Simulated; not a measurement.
# MgI2 (model structure): convergence and level of theory in optics, part 2 of 2

Aim: to see which settings the spectrum of MgI2 (model structure) depends on, and what each costs. The cell was made here by substitution or stacking, whether or not such a phase is known.

DFT, PBE, plane-wave PAW, default files, scalar-relativistic, independent-particle optical response without local fields.

So far. Step 4 (Functional r2SCAN): The static polarisability goes from 4.32 to 3.71 Å, the least direct gap goes from 3.95 to 4.65 eV, the onset goes from 3.95 to 4.73 eV and the strongest peak goes from 7.44 to 8.11 eV, at 2.0 times the base run's time. Step 5 (Functional PBEsol): The static polarisability goes from 4.32 to 4.41 Å, the least direct gap goes from 3.95 to 3.87 eV, the onset goes from 3.95 to 3.87 eV and the strongest peak goes from 7.44 to 7.41 eV, at about the same cost.

**6. A changed input**

In this try the input is made faulty on purpose, to show what that does.

This step: DFT, PBE, plane-wave PAW, default files, scalar-relativistic, independent-particle optical response without local fields.

Input file input.yaml:

```yaml
crystal:
  lattice:
    - [4.1269432522, 0.0, 0.0]
    - [-2.0634716261, 3.5740376963, 0.0]
    - [0.0, 0.0, 25.86]
  atoms:
    - { symbol: I, position: [0.0, 0.0, 0.4200615671] }
    - { symbol: I, position: [0.6666666667, 0.3333333333, 0.2900562217] }
    - { symbol: I, position: [0.3333333333, 0.6666666667, 0.7099437783] }
    - { symbol: I, position: [0.0, 0.0, 0.5799384329] }
    - { symbol: Mg, position: [0.3333333333, 0.6666666667, 0.3550735191] }
    - { symbol: Mg, position: [0.6666666667, 0.3333333333, 0.6449264809] }
kpoints:
  mp_grid: { grid: [8, 8, 1] }
scf:
  occupations: { method: fixed }
  max_iter: 2
  convergence: { accept_max_iter: true }
hamiltonian:
  xc: pbe
  pseudopotentials: { kind: paw }
output:
  optics:
    e_range: [0, 10]
    de: 0.05
    sigma: 0.1
    nscf_kmesh: { grid: [12, 12, 1] }
    bands: { spectra_wanted_up_to: 10 }
```

On the command line:

```
$ dft run input.yaml --threads 4 --pin off --max-ram 8192MiB --backend cpu --events-out ev --progress --plain --runs-dir out
```

Numbers of over 12 decimals in the logs are rounded to 6 here.

What it wrote:

```text
Warning: scf.convergence.dr2_threshold = 1e-7 eV is looser than 1e-11 eV, the default for `output.optics` on PAW and all-electron files, and scf.convergence.accept_max_iter lets an SCF close with it unmet: empty levels that such a close leaves unsettled move lines of the spectra; remove scf.convergence.accept_max_iter, and set scf.convergence.dr2_threshold to the tightest value that every SCF of the run reaches
settings of this run that can trade accuracy for cost: scf.convergence.accept_max_iter: true. Do not mix this run's numbers with those of runs without the same settings; the input reference describes each key
Engine: dft, aarch64-unknown-linux-gnu
Pseudopotentials: kind: paw
Pseudopotential: I, paw, valence charge 17, recommended cutoff 420 eV (normal), I.paw
Pseudopotential: Mg, paw, valence charge 10, recommended cutoff 420 eV (normal), Mg.paw
Functional definition: PBE
  parameter kappa = 0.804
  parameter beta = 0.066725
  exchange = pbe_x(kappa = kappa, mu = beta*pi^2/3)
  correlation = pbe_c(beta = beta)
Crystal: 6 atoms, lattice volume = 381.431 Å³
Basis set: ecut = 420 eV, 7371 PW (Γ)
Bands: 53, of which v1, the nominal top of the filled ones, is band 44 counted from 1 (43 counted from 0)
Symmetry: 12 space group operations
Space group: P-3m1 (ITA 164), of the structure as read, at distance tolerance 7.3e-5 Å
k-points: 10 of 64
Non-local potential: I, projectors of the file, l = 0: 2, l = 1: 2, l = 2: 2, l = 3: 2
Non-local potential: Mg, projectors of the file, l = 0: 3, l = 1: 2, l = 2: 1
PAW form: soft (Blöchl's): semilocal exchange-correlation on the pseudo side does not see the compensation charge
PAW one-centre angular grid: I, 590 points (default); XC on 64 Gauss nodes
PAW one-centre angular grid: Mg, 110 points (default); XC on 64 Gauss nodes
Initial density: superposition of atomic densities (neutral atoms: chi_scale 0, normalization atom), corrected by the library's trained network
Initial wavefunctions: pseudopotential atomic-orbital guess
Functional: x = pbe(κ = 0.804, μ = 0.219515), c = pbe(β = 0.066725)
SCF iter   1: F=—  HF=-33905.582454 eV  |F-HF|=—  |Δ(HF+E_count)|=         —  Δρ=7.32e-4  dr2=6.29e-3  ethr=1.77e-3  ⟨swp⟩=22.8  Hψ=6644  notcnv=0
preconditioner: auto → Resta (q_TF=auto, 2.137 Å⁻¹)  ε∞=2.2  [insulator: Δε(μ)=3.535 eV  Ē_g=9.931 eV  n_scr=70 (ndim 8)  ℏωp=10.8 eV  f_vac=0.487  ε∞_Penn≈2.2  vacuum switching on, ρ_ref=7.2e-3 e/Å³]
SCF iter   2: F=-33905.582270 eV  HF=-33905.581960 eV  |F-HF|=3.10e-4  |Δ(HF+E_count)|=   4.94e-4  Δρ=3.74e-4  dr2=5.72e-4  ethr=7.14e-6  ⟨swp⟩=9.1  Hψ=2906  notcnv=0
stopped at the declared iteration budget: scf.max_iter = 2 spent with dr2 = 5.7e-4 eV against the standard gate 1.0e-7 eV (scf.convergence.accept_max_iter; the run is reported unconverged — every observable carries the unconverged density's error)
SCF 1 stopped at its iteration budget after 2 iterations (unconverged): F = -33905.582270 eV  dr2 = 5.72e-4
  greatest PAW one-centre occupation: 1.000 electrons in one spin orbital (limit 2), on the Mg atom at site 5 (counted from 0), in its partial waves of l = 0
NSCF: frozen V_eff on 19 k-points
NSCF: frozen V_eff on 1 k-points
[...]
output.optics: what the bands over the 91 summed would add to eps1, eps2 and the energy-loss function is held between a lower and an upper bound (8 Lanczos steps). eps1, eps2 and their loss function (loss_summed_bands) are given on every row as the summed bands alone make them. Along an axis, on a row where the two bounds hold the loss function to about 1 % of the greater of itself and 0.5 % of |1/eps|, its cell (loss_completed) is given, with the completed eps1 and eps2 that it is formed of (a cell that is left empty reads nan in the table and null in the record). The two bounds hold it so along every axis on all 201 rows up to 10.000 eV. [rest of the remark cut]
SCF stopped at the declared iteration budget after 2 iterations (unconverged)
Free energy (F): -33905.582270 eV
Harris-Foulkes:  -33905.581960 eV  (|F-HF|=3.10e-4)
Internal energy: -33905.582270 eV  (E = F + TS)
E sigma→0 (E₀):  -33905.582270 eV
Fermi energy:    -0.325766 eV
--- Per-component energies (eV) ---
  E_band       = -2704.372789
  E_kinetic    = 907.905219
  E_local      = -55151.504091  (includes V_loc(G=0)·N_el)
  E_nonlocal   = -171.178453
  E_hartree    = 27014.139829
  E_xc         = -570.432886
  E_vxc        = -589.488770  (∫ρ·V_xc dr)
  E_paw        = -19852.631843  (= ΣΔE_a)
  E_vpaw       = -1727.797776  (= ΣTr[D̂ρ^β])
  E_aug_tail   = -0.000072  (compensation charges beyond the density's cutoff)
  E_ewald      = 13918.120027
  E_smearing   = -0.000000  (= −TS)
  E_closure    = 0.000000  (closes the sum)
  Σ components = -33905.582270   (vs F -33905.582270, Δ=0.00e0)
--- Band table (eV; the first three rows and the last of 10) ---
  k-point 0: bands = [... 40 lower, -0.3608, -0.3608, -0.3258, -0.3258, 3.6262, 4.0143, 4.5665, 4.6569, ... 5 higher]
  k-point 1: bands = [... 40 lower, -0.7875, -0.6994, -0.4103, -0.3723, 4.1379, 4.4466, 5.1177, 5.1783, ... 5 higher]
  k-point 2: bands = [... 40 lower, -1.1297, -0.7222, -0.5852, -0.5432, 4.1755, 4.2268, 5.0742, 5.3408, ... 5 higher]
  k-point 9: bands = [... 40 lower, -1.4488, -1.2018, -1.1478, -0.8746, 3.9647, 4.0889, 5.8018, 5.9195, ... 5 higher]
settings of this run that can trade accuracy for cost: scf.convergence.accept_max_iter: true. Do not mix this run's numbers with those of runs without the same settings; the input reference describes each key
```

The job ended after 56 s (4 threads of Arm Neoverse V2, shared host; peak memory 1.5 GiB).

No converged result was reached; the numbers in the log don't describe the system.

The fault put into the input: a ground state stopped after two or three iterations (scf.convergence = {"accept_max_iter": true}).

The base run's input doesn't have this fault.

**7. Uniaxial strain, x +2.0 %**

Deforming the cell changes overlaps and with them gaps and oscillator strengths.

Edit input.yaml of step 6 so:

```diff
@@ -2,4 +2,4 @@
   lattice:
-    - [4.1269432522, 0.0, 0.0]
-    - [-2.0634716261, 3.5740376963, 0.0]
+    - [4.2094821172, 0.0, 0.0]
+    - [-2.1047410586, 3.5740376963, 0.0]
     - [0.0, 0.0, 25.86]
@@ -16,4 +16,2 @@
   occupations: { method: fixed }
-  max_iter: 2
-  convergence: { accept_max_iter: true }
 hamiltonian:
@@ -26,3 +24,3 @@
     sigma: 0.1
-    nscf_kmesh: { grid: [12, 12, 1] }
+    nscf_kmesh: { grid: [10, 10, 1] }
     bands: { spectra_wanted_up_to: 10 }
```

What it wrote:

```text
[...]
Crystal: 6 atoms, lattice volume = 389.060 Å³
Basis set: ecut = 420 eV, 7511 PW (Γ)
Bands: 53, of which v1, the nominal top of the filled ones, is band 44 counted from 1 (43 counted from 0)
[...]
k-points: 21 of 64
[...]
SCF 1 converged in 9 iterations: F = -33905.602100 eV  dr2 = 5.24e-12
[...]
SCF converged after 9 iterations
Free energy (F): -33905.602100 eV
[...]
Fermi energy:    -0.444988 eV
[...]
(head of the table of spectra)
# eps_inf(xx yy zz) = 3.077402 3.073394 2.875944
# eps_inf_bands = all
# eps_inf_summed_bands(xx yy zz) = 3.018620 3.014748 2.817052
# eps_inf_completed(xx yy zz) = 3.077402 3.073394 2.875944
# k_sum = mesh_cells
# eps2_relative_error = 0.0017
# eps_inf_relative_error = 0.0042
# f_sum_n_eff(xx yy zz) = 33.492818 33.492506 33.478996 of n_electrons = 88.000000
# f_sum_n_eff_momentum_only(xx yy zz) = 26.954354 26.936253 26.877342
# n_bands = 91
# n_bands_set_by = photon_energy
# valid_up_to_ev = 15.270859
# evaluated_top_ev = 92.150000
# all_electron_strengths = true
# band_completion = completed
# lanczos_steps = 9
# wanted_up_to_ev = 10.000000
# change_inside_cells = 0.0011 (estimated)
```

Wall time 94 s (4 threads); peak memory 2 GiB.

Read-outs, printed or worked out from the files:

```
static polarisability along x                         : 4.275 Å
onset (0.5 % absorbance, or the direct gap if higher) : 3.886 eV
strongest absorbance peak                             : 7.449 eV
peak absorbance                                       : 32.90 %
least direct gap on the mesh                          : 3.853 eV
bands summed                                          : 91
spectra valid up to                                   : 15.27 eV
program's estimate of the k-sum error in Im epsilon   : 0.17 %
electrons in the f-sum                                : 33.49
```

The atoms keep their fractional positions in the strained cell; they aren't relaxed.

The static polarisability goes from 4.32 to 4.28 Å, the least direct gap goes from 3.95 to 3.85 eV, the onset goes from 3.95 to 3.89 eV and the strongest peak hardly moves (7.439 to 7.449 eV), at 1.7 times the base run's time.

**8. Functional LDA**

Against step 3, at the same geometry, the functional changes.

This step: DFT, LDA, plane-wave PAW, default files, scalar-relativistic, independent-particle optical response without local fields.

Edit input.yaml of step 7 so:

```diff
@@ -2,4 +2,4 @@
   lattice:
-    - [4.2094821172, 0.0, 0.0]
-    - [-2.1047410586, 3.5740376963, 0.0]
+    - [4.1269432522, 0.0, 0.0]
+    - [-2.0634716261, 3.5740376963, 0.0]
     - [0.0, 0.0, 25.86]
@@ -17,3 +17,3 @@
 hamiltonian:
-  xc: pbe
+  xc: lda
   pseudopotentials: { kind: paw }
@@ -24,3 +24,3 @@
     sigma: 0.1
-    nscf_kmesh: { grid: [10, 10, 1] }
+    nscf_kmesh: { grid: [12, 12, 1] }
     bands: { spectra_wanted_up_to: 10 }
```

What it wrote:

```text
[...]
Crystal: 6 atoms, lattice volume = 381.431 Å³
Basis set: ecut = 420 eV, 7371 PW (Γ)
Bands: 53, of which v1, the nominal top of the filled ones, is band 44 counted from 1 (43 counted from 0)
[...]
k-points: 10 of 64
[...]
SCF 1 converged in 10 iterations: F = -33232.880747 eV  dr2 = 8.40e-12
[...]
SCF converged after 10 iterations
Free energy (F): -33232.880747 eV
[...]
Fermi energy:    -0.541091 eV
[...]
(head of the table of spectra)
# eps_inf(xx yy zz) = 3.192828 3.192828 2.959225
# eps_inf_bands = all
# eps_inf_summed_bands(xx yy zz) = 3.132153 3.132153 2.898410
# eps_inf_completed(xx yy zz) = 3.192828 3.192828 2.959225
# k_sum = mesh_cells
# eps2_relative_error = 0.0013
# eps_inf_relative_error = 0.0041
# f_sum_n_eff(xx yy zz) = 33.471328 33.471328 33.485076 of n_electrons = 88.000000
# f_sum_n_eff_momentum_only(xx yy zz) = 26.932661 26.932661 26.886109
# n_bands = 90
# n_bands_set_by = photon_energy
# valid_up_to_ev = 15.050849
# evaluated_top_ev = 91.250000
# all_electron_strengths = true
# band_completion = completed
# lanczos_steps = 9
# wanted_up_to_ev = 10.000000
# change_inside_cells = 0.0007 (estimated)
```

Wall time 57 s (4 threads); peak memory 1.5 GiB.

Numbers from this step:

```
static polarisability along x                         : 4.513 Å
onset (0.5 % absorbance, or the direct gap if higher) : 3.707 eV
strongest absorbance peak                             : 7.381 eV
peak absorbance                                       : 33.20 %
least direct gap on the mesh                          : 3.707 eV
bands summed                                          : 90
spectra valid up to                                   : 15.05 eV
program's estimate of the k-sum error in Im epsilon   : 0.13 %
electrons in the f-sum                                : 33.47
```

The runs together. Table of absorbance of the free sheet by photon energy; read off at these points:

```
photon energy (eV)  base run (%)  functional LDA (%)
              3.50             0              7.7e-4
              4.00          1.49                2.62
              4.50          5.44                6.77
              5.00          18.9                21.0
              5.40          26.8                24.5
              5.50          25.1                23.7
              6.00          27.4                25.2
              6.50          28.1                28.8
              7.00          32.1                30.3
              7.40          32.4                33.1
              7.50          32.0                29.6
              8.00          27.6                26.9
              8.50          19.7                18.6
              9.00          14.6                13.8
              9.50          11.5                11.5
             10.00          13.0                12.5
```

The static polarisability goes from 4.32 to 4.51 Å, the least direct gap goes from 3.95 to 3.71 eV, the onset goes from 3.95 to 3.71 eV and the strongest peak goes from 7.44 to 7.38 eV, at about the same cost.

**9. Runs side by side**

Missteps, static runs and runs along another axis are left out of this table.

Times are for 4 threads of Arm Neoverse V2, shared host. The runs compared:

```
no.                        run  static polarisability along x (Å)  onset (0.5 % absorbance, or the direct gap if higher) (eV)  least direct gap on the mesh (eV)  strongest absorbance peak (eV)     time  memory (GiB)
  1                   spectrum                              4.316                                                       3.954                              3.954                           7.439     56 s           1.5
  2          functional r2SCAN                              3.708                                                       4.733                              4.649                           8.110  1.9 min           2.2
  3          functional PBEsol                              4.412                                                       3.874                              3.874                           7.406     55 s           1.5
  4  uniaxial strain, x +2.0 %                              4.275                                                       3.886                              3.853                           7.449     94 s           2.0
  5             functional LDA                              4.513                                                       3.707                              3.707                           7.381     57 s           1.5
```

**10. Results**

| Quantity | Value |
| --- | --- |
| static polarisability along x | 4.32 Å |
| onset (0.5 % absorbance, or the direct gap if higher) | 3.95 eV |
| strongest absorbance peak | 7.44 eV |
| peak absorbance | 32.7 % |

In words: The static polarisability, missteps apart, moves most in “functional r2SCAN” (-14 %), “functional LDA” (+5 %) and “functional PBEsol” (+2 %). It changes by under 1 % in “uniaxial strain, x +2.0 %”. In the base run the highest peak of the absorbance is 32.7 % of normally incident light, at 7.44 eV (E ∥ x, up to 10 eV). Across the runs of step 9 the static polarisability along x runs from 3.71 Å (functional r2SCAN) to 4.51 Å (functional LDA), while the wall time spans a factor of 2.1. Excitons and phonon-assisted transitions are missing, and so are local fields; PBE gaps are as a rule too small, which pulls the onset down and the polarisability up. In the base run ε includes the program's bounded estimate of what the bands above those summed add. Spin-orbit coupling is left out although heavy atoms are present. In the base run the cell is 25.9 Å high, and the in-plane polarisability is (ε − 1) times that height over 4π; a run in another cell uses its own height.

[Logs are printed without paths, hosts, clocks, repeated set-up lines and the standing remarks that a program may print on its own settings, such as how far it seeks lower states.]

[Hosts, paths, dates, database ids (printed as entryN), source tags and the programs' standing remarks are cut or masked in the printed files.]
